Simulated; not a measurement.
# Honeycomb AsSb monolayer in a perpendicular field

Wanted: the out-of-plane response of the honeycomb AsSb monolayer. A positive field points along +c.

Calculated with an electronic-structure code; plane-wave DFT, PBE-D3(BJ), built-in PAW.

### 1. The structure

The cell holds 2 atoms: 1 Sb and 1 As. Its edges and angles: a = 3.860 Å, b = 3.860 Å, c = 34.020 Å, α = 90.0°, β = 90.0°, γ = 120.0°. Vacuum lies along c.

### 2. Relaxing the slab

The starting cell is a guess, so the in-plane lattice and the atoms are relaxed first, with the slab cut off from its images along the normal.

File input.yaml:

```yaml
crystal:
  lattice:
    - [3.86, 0.0, 0.0]
    - [-1.93, 3.3428580586, 0.0]
    - [0.0, 0.0, 34.0199999988]
  atoms:
    - { symbol: Sb, position: [0.6666666667, 0.3333333333, 0.4776601999] }
    - { symbol: As, position: [0.3333333333, 0.6666666667, 0.5223398001] }
  periodic: [true, true, false]
kpoints:
  mp_grid: { grid: [12, 12, 1] }
hamiltonian:
  xc: pbe
  dispersion: d3bj
scf:
  occupations: { method: fermi_dirac, width: 0.05 }
  convergence: { dr2_threshold: 1.0e-09 }
relax:
  f_tol: 0.004
  max_steps: 90
  cell: {}
output:
  write_potential: true
  write_density: true
  volumetric_format: npy
```

Run with:

```console
> dft run input.yaml --threads 2 --pin off --max-ram 3072MiB --backend cpu --events-out ev --progress --plain --runs-dir out
```

Numbers of over 12 decimals in the logs are rounded to 6 here.

The program printed:

```text
Warning: relax.cell: scf.convergence.dr2_threshold = 1e-9 eV is looser than the 1.50704089538e-10 eV advised for a relaxation that steers and ends on the stress (1e-10 eV for each atom of the cell: 2, times the square of relax.cell.stress_2d_tol = 0.05 N/m over 11.5 Å (the atoms' height at the walk's start and 5 Å past either face), 4.340e-2 GPa, over a crystal's default 0.05). What an SCF threshold leaves in a stress goes as its square root, and in the free energy as the threshold itself, and one threshold admits the most on a small cell: [figures from the program's tests cut] Set scf.convergence.dr2_threshold to 1.50704089538e-10 eV or tighter. [rest of the remark cut]
Engine: dft, aarch64-unknown-linux-gnu
Pseudopotentials: kind: paw
Pseudopotential: Sb, paw, valence charge 15, recommended cutoff 420 eV (normal), Sb.paw
Pseudopotential: As, paw, valence charge 15, recommended cutoff 420 eV (normal), As.paw
Functional definition: PBE
  parameter kappa = 0.804
  parameter beta = 0.066725
  exchange = pbe_x(kappa = kappa, mu = beta*pi^2/3)
  correlation = pbe_c(beta = beta)
Crystal: 2 atoms, lattice volume = 438.975 Å³
Basis set: ecut = 420 eV, 8645 PW (Γ), exchange–correlation on 54×54×480 points (8 copies of the dense FFT grid, shifted against one another)
Bands: 19, of which v1, the nominal top of the filled ones, is band 15 counted from 1 (14 counted from 0)
Symmetry: 6 space group operations
Space group: P3m1 (ITA 156), of the structure as read, at distance tolerance 7.6e-5 Å
k-points: 19 of 144 (time reversal used)
Non-local potential: Sb, projectors of the file, l = 0: 2, l = 1: 2, l = 2: 2, l = 3: 2
Non-local potential: As, projectors of the file, l = 0: 2, l = 1: 2, l = 2: 3, l = 3: 1
PAW form: soft (Blöchl's): semilocal exchange-correlation on the pseudo side does not see the compensation charge
PAW one-centre angular grid: Sb, 590 points (default); XC on 64 Gauss nodes
PAW one-centre angular grid: As, 590 points (default); XC on 64 Gauss nodes
Initial density: superposition of atomic densities (neutral atoms: chi_scale 0, normalization atom), corrected by the library's trained network
Initial wavefunctions: pseudopotential atomic-orbital guess
Functional: x = pbe(κ = 0.804, μ = 0.219515), c = pbe(β = 0.066725)
SCF iter   1: F=—  HF=-11340.984023 eV  |F-HF|=—  |Δ(HF+E_count)|=         —  Δρ=1.13e-3  dr2=5.75e-2  ethr=1.77e-3  ⟨swp⟩=11.6  Hψ=2712  notcnv=0
preconditioner: auto → Resta (q_TF=auto, 1.745 Å⁻¹)  ε∞=1.4  [insulator: Δε(μ)=1.442 eV  Ē_g=8.524 eV  σ=0.050 eV  W_gap=1.00  n_scr=18 (ndim 8)  ℏωp=5.6 eV  f_vac=0.826  D(μ)=0.00/eV (n_scr^D=0)  ε∞_Penn≈1.4  vacuum switching on, ρ_ref=5.3e-3 e/Å³]
SCF iter   2: F=—  HF=-11341.006299 eV  |F-HF|=—  |Δ(HF+E_count)|=   2.23e-2  Δρ=2.33e-3  dr2=2.61e-1  ethr=1.92e-4  ⟨swp⟩=5.1  Hψ=1002  notcnv=0  recentre
SCF iter   3: F=—  HF=-11340.976999 eV  |F-HF|=—  |Δ(HF+E_count)|=   2.93e-2  Δρ=3.95e-4  dr2=1.46e-3  ethr=1.92e-4  ⟨swp⟩=4.1  Hψ=874  notcnv=0
SCF iter   4: F=—  HF=-11340.978595 eV  |F-HF|=—  |Δ(HF+E_count)|=   1.60e-3  Δρ=5.29e-4  dr2=1.90e-3  ethr=4.86e-6  ⟨swp⟩=3.9  Hψ=1009  notcnv=0
SCF iter   5: F=—  HF=-11340.978050 eV  |F-HF|=—  |Δ(HF+E_count)|=   5.45e-4  Δρ=2.29e-4  dr2=3.31e-4  ethr=4.86e-6  ⟨swp⟩=2.7  Hψ=626  notcnv=0
SCF iter   6: F=—  HF=-11340.977936 eV  |F-HF|=—  |Δ(HF+E_count)|=   1.13e-4  Δρ=3.58e-5  dr2=8.88e-6  ethr=1.10e-6  ⟨swp⟩=2.0  Hψ=587  notcnv=0
SCF iter   7: F=—  HF=-11340.977926 eV  |F-HF|=—  |Δ(HF+E_count)|=   1.02e-5  Δρ=1.51e-5  dr2=1.34e-6  ethr=2.96e-8  ⟨swp⟩=3.0  Hψ=721  notcnv=0
SCF iter   8: F=—  HF=-11340.977937 eV  |F-HF|=—  |Δ(HF+E_count)|=   1.09e-5  Δρ=2.26e-6  dr2=3.97e-8  ethr=4.48e-9  ⟨swp⟩=2.7  Hψ=594  notcnv=0
SCF iter   9: F=—  HF=-11340.977937 eV  |F-HF|=—  |Δ(HF+E_count)|=   1.13e-8  Δρ=4.36e-7  dr2=1.16e-9  ethr=1.32e-10  ⟨swp⟩=3.2  Hψ=735  notcnv=0
SCF iter  10: F=-11340.977937 eV  HF=-11340.977937 eV  |F-HF|=2.87e-10  |Δ(HF+E_count)|=  3.64e-10  Δρ=8.71e-8  dr2=6.29e-11  ethr=3.33e-12  ⟨swp⟩=11.4  Hψ=2382  notcnv=0
SCF 1 converged in 10 iterations: F = -11340.977937 eV  dr2 = 6.29e-11
  greatest PAW one-centre occupation: 0.999 electrons in one spin orbital (limit 2), on the As atom at site 1 (counted from 0), in its partial waves of l = 2
relax step   1: F+E_penalty+E_count = -11340.97793716 eV  Δ(F+E_penalty+E_count) = +0.000e0 eV  max|allowed force component| = 1.264e-1 eV/Å  Δτ_max = 0.0000 Å  P = -0.579 N/m  Ω = 438.975 Å³  fix = [c, alpha, beta]  reactions: c -0.000 N/m  (10 SCF iters, accepted)
Crystal: 2 atoms, lattice volume = 434.565 Å³
Basis set: ecut = 420 eV, 8477 PW (Γ), exchange–correlation on 54×54×480 points (8 copies of the dense FFT grid, shifted against one another)
Initial density: handed on by an earlier stage of this run
Initial wavefunctions: those handed on with the density
iter 1 solved again at ethr=5.26e-6 eV; its pass at ethr=3.10e-3 eV (dr2=1.58e-3 eV) is discarded
SCF iter   1: F=—  HF=-11340.978273 eV  |F-HF|=—  |Δ(HF+E_count)|=         —  Δρ=4.68e-4  dr2=1.27e-3  ethr=5.26e-6  ⟨swp⟩=2.9  Hψ=2520  notcnv=0
preconditioner: auto → Resta (q_TF=auto, 1.747 Å⁻¹)  ε∞=1.4  [insulator: Δε(μ)=1.538 eV  Ē_g=8.690 eV  σ=0.050 eV  W_gap=1.00  n_scr=18 (ndim 8)  ℏωp=5.6 eV  f_vac=0.825  D(μ)=0.00/eV (n_scr^D=0)  ε∞_Penn≈1.4  vacuum switching on, ρ_ref=5.5e-3 e/Å³]
SCF iter   2: F=—  HF=-11340.977918 eV  |F-HF|=—  |Δ(HF+E_count)|=   3.55e-4  Δρ=2.18e-4  dr2=1.56e-4  ethr=4.24e-6  ⟨swp⟩=3.2  Hψ=670  notcnv=0
SCF iter   3: F=—  HF=-11340.977912 eV  |F-HF|=—  |Δ(HF+E_count)|=   6.24e-6  Δρ=7.03e-5  dr2=7.95e-5  ethr=5.19e-7  ⟨swp⟩=2.7  Hψ=578  notcnv=0
SCF iter   4: F=—  HF=-11340.977924 eV  |F-HF|=—  |Δ(HF+E_count)|=   1.23e-5  Δρ=6.61e-5  dr2=1.98e-4  ethr=2.65e-7  ⟨swp⟩=2.7  Hψ=483  notcnv=0
SCF iter   5: F=—  HF=-11340.977903 eV  |F-HF|=—  |Δ(HF+E_count)|=   2.09e-5  Δρ=8.99e-6  dr2=4.89e-7  ethr=2.65e-7  ⟨swp⟩=2.2  Hψ=428  notcnv=0
SCF iter   6: F=—  HF=-11340.977922 eV  |F-HF|=—  |Δ(HF+E_count)|=   1.94e-5  Δρ=2.35e-6  dr2=3.44e-8  ethr=1.63e-9  ⟨swp⟩=3.8  Hψ=738  notcnv=0
SCF iter   7: F=—  HF=-11340.977922 eV  |F-HF|=—  |Δ(HF+E_count)|=   8.35e-9  Δρ=6.44e-7  dr2=1.42e-9  ethr=1.15e-10  ⟨swp⟩=3.3  Hψ=670  notcnv=0
SCF iter   8: F=-11340.977922 eV  HF=-11340.977922 eV  |F-HF|=1.64e-10  |Δ(HF+E_count)|=   1.63e-9  Δρ=1.32e-7  dr2=1.11e-10  ethr=3.33e-12  ⟨swp⟩=11.7  Hψ=2507  notcnv=0
SCF 2 converged in 8 iterations: F = -11340.977922 eV  dr2 = 1.11e-10
relax step   2: F+E_penalty+E_count = -11340.97792241 eV  Δ(F+E_penalty+E_count) = +1.475e-5 eV  max|allowed force component| = 2.865e-1 eV/Å  Δτ_max = 0.0162 Å  P = -0.005 N/m  Ω = 434.565 Å³  energy of the carried Pulay correction = +9.854e-5 eV  fix = [c, alpha, beta]  (8 SCF iters, rejected (line search))
Crystal: 2 atoms, lattice volume = 436.814 Å³
Basis set: ecut = 420 eV, 8573 PW (Γ), exchange–correlation on 54×54×480 points (8 copies of the dense FFT grid, shifted against one another)
iter 1 solved again at ethr=2.98e-6 eV; its pass at ethr=3.10e-3 eV (dr2=8.95e-4 eV) is discarded
SCF iter   1: F=—  HF=-11340.980636 eV  |F-HF|=—  |Δ(HF+E_count)|=         —  Δρ=3.47e-4  dr2=7.41e-4  ethr=2.98e-6  ⟨swp⟩=3.0  Hψ=2533  notcnv=0
preconditioner: auto → Resta (q_TF=auto, 1.746 Å⁻¹)  ε∞=1.4  [insulator: Δε(μ)=1.475 eV  Ē_g=8.617 eV  σ=0.050 eV  W_gap=1.00  n_scr=18 (ndim 8)  ℏωp=5.6 eV  f_vac=0.824  D(μ)=0.00/eV (n_scr^D=0)  ε∞_Penn≈1.4  vacuum switching on, ρ_ref=5.4e-3 e/Å³]
SCF iter   2: F=—  HF=-11340.980424 eV  |F-HF|=—  |Δ(HF+E_count)|=   2.12e-4  Δρ=1.66e-4  dr2=8.45e-5  ethr=2.47e-6  ⟨swp⟩=3.2  Hψ=612  notcnv=0
SCF iter   3: F=—  HF=-11340.980413 eV  |F-HF|=—  |Δ(HF+E_count)|=   1.04e-5  Δρ=5.04e-5  dr2=4.94e-5  ethr=2.82e-7  ⟨swp⟩=3.3  Hψ=674  notcnv=0
SCF iter   4: F=—  HF=-11340.980422 eV  |F-HF|=—  |Δ(HF+E_count)|=   8.20e-6  Δρ=5.41e-5  dr2=1.20e-4  ethr=1.65e-7  ⟨swp⟩=3.4  Hψ=523  notcnv=0  recentre
SCF iter   5: F=—  HF=-11340.980409 eV  |F-HF|=—  |Δ(HF+E_count)|=   1.23e-5  Δρ=1.26e-5  dr2=1.06e-6  ethr=1.65e-7  ⟨swp⟩=2.1  Hψ=400  notcnv=0
SCF iter   6: F=—  HF=-11340.980422 eV  |F-HF|=—  |Δ(HF+E_count)|=   1.22e-5  Δρ=3.92e-6  dr2=8.23e-8  ethr=3.53e-9  ⟨swp⟩=3.1  Hψ=555  notcnv=0
SCF iter   7: F=—  HF=-11340.980422 eV  |F-HF|=—  |Δ(HF+E_count)|=   3.70e-9  Δρ=1.21e-6  dr2=4.36e-9  ethr=2.74e-10  ⟨swp⟩=2.5  Hψ=618  notcnv=0
SCF iter   8: F=-11340.980422 eV  HF=-11340.980422 eV  |F-HF|=2.22e-10  |Δ(HF+E_count)|=   2.23e-9  Δρ=2.37e-7  dr2=1.80e-10  ethr=3.33e-12  ⟨swp⟩=11.6  Hψ=2483  notcnv=0
SCF 3 converged in 8 iterations: F = -11340.980422 eV  dr2 = 1.80e-10
relax step   3: F+E_penalty+E_count = -11340.98042158 eV  Δ(F+E_penalty+E_count) = -2.484e-3 eV  max|allowed force component| = 1.350e-2 eV/Å  Δτ_max = 0.0039 Å  P = -0.374 N/m  Ω = 436.814 Å³  energy of the carried Pulay correction = +4.815e-5 eV  fix = [c, alpha, beta]  reactions: c -0.000 N/m  (8 SCF iters, accepted)
[...]
relax step   4: F+E_penalty+E_count = -11340.98263574 eV  Δ(F+E_penalty+E_count) = -2.214e-3 eV  max|allowed force component| = 2.179e-2 eV/Å  Δτ_max = 0.0024 Å  P = -0.025 N/m  Ω = 431.215 Å³  energy of the carried Pulay correction = +1.741e-4 eV  fix = [c, alpha, beta]  reactions: c -0.000 N/m  (8 SCF iters, accepted)
[...]
relax step   5: F+E_penalty+E_count = -11340.98270179 eV  Δ(F+E_penalty+E_count) = -6.605e-5 eV  max|allowed force component| = 2.369e-3 eV/Å  Δτ_max = 0.0014 Å  P = +0.002 N/m  Ω = 430.497 Å³  energy of the carried Pulay correction = +1.903e-4 eV  fix = [c, alpha, beta]  reactions: c +0.000 N/m  (6 SCF iters, accepted)
Initial wavefunctions: pseudopotential atomic-orbital guess (no wavefunctions were taken with the density)
iter 1 solved again at ethr=7.87e-7 eV; its pass at ethr=3.10e-3 eV (dr2=2.36e-4 eV) is discarded
SCF iter   1: F=—  HF=-11340.982504 eV  |F-HF|=—  |Δ(HF+E_count)|=         —  Δρ=6.11e-6  dr2=2.96e-8  ethr=7.87e-7  ⟨swp⟩=5.5  Hψ=4113  notcnv=0
eigensolver tolerance schedule: the retry pair's looser diagonalisation over-reported the residual by 7981.67 of it (diagonalisation noise at an unbounded share of the residual, at the tolerance the schedule requests for it); recorded, not acted on — ethr = c·dr2/N_el stays at c = 1.0e-1
preconditioner: auto → Resta (q_TF=auto, 1.750 Å⁻¹)  ε∞=1.4  [insulator: Δε(μ)=1.402 eV  Ē_g=8.657 eV  σ=0.050 eV  W_gap=1.00  n_scr=18 (ndim 8)  ℏωp=5.7 eV  f_vac=0.824  D(μ)=0.00/eV (n_scr^D=0)  ε∞_Penn≈1.4  vacuum switching on, ρ_ref=5.4e-3 e/Å³]
SCF iter   2: F=—  HF=-11340.982512 eV  |F-HF|=—  |Δ(HF+E_count)|=   8.12e-6  Δρ=3.08e-6  dr2=1.47e-8  ethr=9.86e-11  ⟨swp⟩=4.9  Hψ=1084  notcnv=0
SCF iter   3: F=—  HF=-11340.982512 eV  |F-HF|=—  |Δ(HF+E_count)|=   2.84e-8  Δρ=1.81e-6  dr2=1.19e-7  ethr=4.89e-11  ⟨swp⟩=2.7  Hψ=672  notcnv=0  recentre
SCF iter   4: F=—  HF=-11340.982512 eV  |F-HF|=—  |Δ(HF+E_count)|=   1.27e-8  Δρ=7.00e-7  dr2=3.63e-9  ethr=4.89e-11  ⟨swp⟩=3.2  Hψ=538  notcnv=0
SCF iter   5: F=-11340.982512 eV  HF=-11340.982512 eV  |F-HF|=3.62e-10  |Δ(HF+E_count)|=  4.55e-11  Δρ=4.03e-7  dr2=1.74e-10  ethr=3.33e-12  ⟨swp⟩=13.9  Hψ=3077  notcnv=0
SCF 6 converged in 5 iterations: F = -11340.982512 eV  dr2 = 1.74e-10
relax step   6: F+E_penalty+E_count = -11340.98251235 eV  Δ(F+E_penalty+E_count) = +1.894e-4 eV  max|allowed force component| = 2.410e-3 eV/Å  Δτ_max = 0.0000 Å  P = +0.002 N/m  Ω = 430.497 Å³  fix = [c, alpha, beta]  reactions: c +0.000 N/m  stress off target by 2.41e-3 N/m on what of the cell is left free  SCF on the basis re-selected at this cell (its energy is not comparable with the rows above)  (5 SCF iters)
basis re-selected at this cell: Δ(F+E_penalty+E_count) = +1.894e-4 eV, ΔP = +0.000 N/m vs the last step (what re-selecting the basis moved, of the pressure what is left beyond the Pulay correction that the steps carried, after the strain that the cell walked since its last selection, with what the two solves' SCF thresholds leave and, on support functions, any second-order correction that the steps lacked; it is no m [...]
WARN: The output density's exchange-correlation potential varies sharply where the density is thin. Do not read a vacuum level from v_tot or v_xc, or from such a field of the output density. On a cell that repeats whose density bears no net charge and no dipole along the vacuum's axis use v_es (v_loc + v_h of the components); under efield.dipole_correction with no amplitude use v_es + v_field, which holds any externa [...]
SCF converged after 5 iterations
Free energy (F): -11340.982512 eV
Harris-Foulkes:  -11340.982512 eV  (|F-HF|=3.62e-10)
Internal energy: -11340.982512 eV  (E = F + TS)
E sigma→0 (E₀):  -11340.982512 eV
Entropy (-TS):   -0.000000 eV (-0.000 meV/atom)
Fermi energy:    -4.364135 eV
--- Per-component energies (eV) ---
  E_band       = -835.306237
  E_kinetic    = 308.728140
  E_local      = -51470.343335  (includes V_loc(G=0)·N_el)
  E_nonlocal   = -308.527691
  E_hartree    = 25535.268471
  E_xc         = -216.900200
  E_vxc        = -174.285115  (∫ρ·V_xc dr)
  E_paw        = -6409.917136  (= ΣΔE_a)
  E_vpaw       = -261.415694  (= ΣTr[D̂ρ^β])
  E_aug_tail   = 0.000007  (compensation charges beyond the density's cutoff)
  E_ewald      = 21221.158588
  E_disp       = -0.449357  (pairwise vdW)
  E_smearing   = -0.000000  (= −TS)
  E_closure    = -0.000000  (closes the sum)
  Σ components = -11340.982512   (vs F -11340.982512, Δ=0.00e0)
--- Forces (eV/Å), atoms counted from 1 ---
  atom   1  Sb     0.00000000     0.00000000    -0.00240840
  atom   2  As     0.00000000    -0.00000000     0.00241092
  max |Σ_I F_I| component: 2.52e-6 eV/Å
--- 2D stress c σ (N/m, compression-positive) ---
        0.002413       0.000000       0.000000
        0.000000       0.002413       0.000000
        0.000000       0.000000       0.000000
  P = ½ c Tr σ = 0.0024 N/m
--- Band table (eV; the first three rows and the last of 19) ---
  k-point 0: bands = [... 11 lower, -11.8760, -5.7525, -5.0378, -5.0378, -3.2153, -1.7086, -1.7086, -0.6265]
  k-point 1: bands = [... 11 lower, -11.8603, -5.8309, -5.7068, -5.2190, -2.6635, -1.8790, -1.5384, -0.5068]
  k-point 2: bands = [... 11 lower, -11.8506, -7.0269, -5.6280, -5.6192, -2.9487, -1.3816, -1.2114, -0.1841]
  k-point 18: bands = [... 11 lower, -13.5430, -9.0254, -7.1772, -6.8089, -3.4347, -1.3743, -0.6611, 2.2637]
  the weakly bound empty levels are not read free of the cell's end (no_gap_told)
--- Relaxed structure (5 steps of the walk, 4 accepted, 1 SCFs on fresh bases) ---
  F+E_penalty+E_count = -11340.98251235 eV   max|allowed force component| = 2.410e-3 eV/Å   (the final SCF, on the basis selected at the relaxed cell)
  cell:  # Å, volume = 430.4972 Å³
    - [3.822546, -1.3860832914579185e-18, 0]
    - [-1.911273, 3.310422, 0]
    - [0, 0, 34.0199999988]
  atoms:
    - { symbol: Sb, position: [0.666667, 0.333333, 0.477662] }
    - { symbol: As, position: [0.333333, 0.666667, 0.522338] }
```

Elapsed: 39 s, on 2 threads of Arm Neoverse V2, shared host; peak memory 0.63 GiB; 76 s of CPU time.

The steps of the relaxation:

```csv
step,energy less that of the first step (eV),largest force component (eV/Å),volume (Å³)
1,0.0000,0.1264,438.97
2,0.0000,0.2865,434.56
3,-0.0025,0.0135,436.81
4,-0.0047,0.0218,431.22
5,-0.0048,0.0024,430.50
6*,-0.0046,0.0024,430.50
```

Relaxation steps marked * repeat the geometry before them on a plane-wave basis chosen anew for their cell, so energy and pressure can jump there. Relaxation step 2 was tried and not accepted.

The run keeps the 6 symmetry operations that it works with, so distortions that break them were not tested.

```csv
cell as run,before,after,change
a (Å),3.860,3.823,-1.0 %
b (Å),3.860,3.823,-1.0 %
```

Final coordinates:

```cif
data_structure
_symmetry_space_group_name_H-M 'P 1'
_symmetry_Int_Tables_number 1
_cell_length_a 3.8225
_cell_length_b 3.8225
_cell_length_c 34.0200
_cell_angle_alpha 90.000
_cell_angle_beta 90.000
_cell_angle_gamma 120.000
_cell_volume 430.50
loop_
_atom_site_label
_atom_site_type_symbol
_atom_site_fract_x
_atom_site_fract_y
_atom_site_fract_z
_atom_site_occupancy
Sb1 Sb 0.66667 0.33333 0.47766 1
As2 As 0.33333 0.66667 0.52234 1
```

The lattice constant a goes from 3.860 to 3.823 Å.

(Continued in part 2 of 2.)

[Logs are printed without paths, hosts, clocks, repeated set-up lines and the standing remarks that a program may print on its own settings, such as how far it seeks lower states.]

[Hosts, paths, dates, database ids (printed as entryN), source tags and the programs' standing remarks are cut or masked in the printed files.]

[Maps of the electrostatic potential energy from the program leave out the sawtooth potential of an applied field or a dipole correction, so their vacuum need not be flat; planar profiles and work functions include it.]
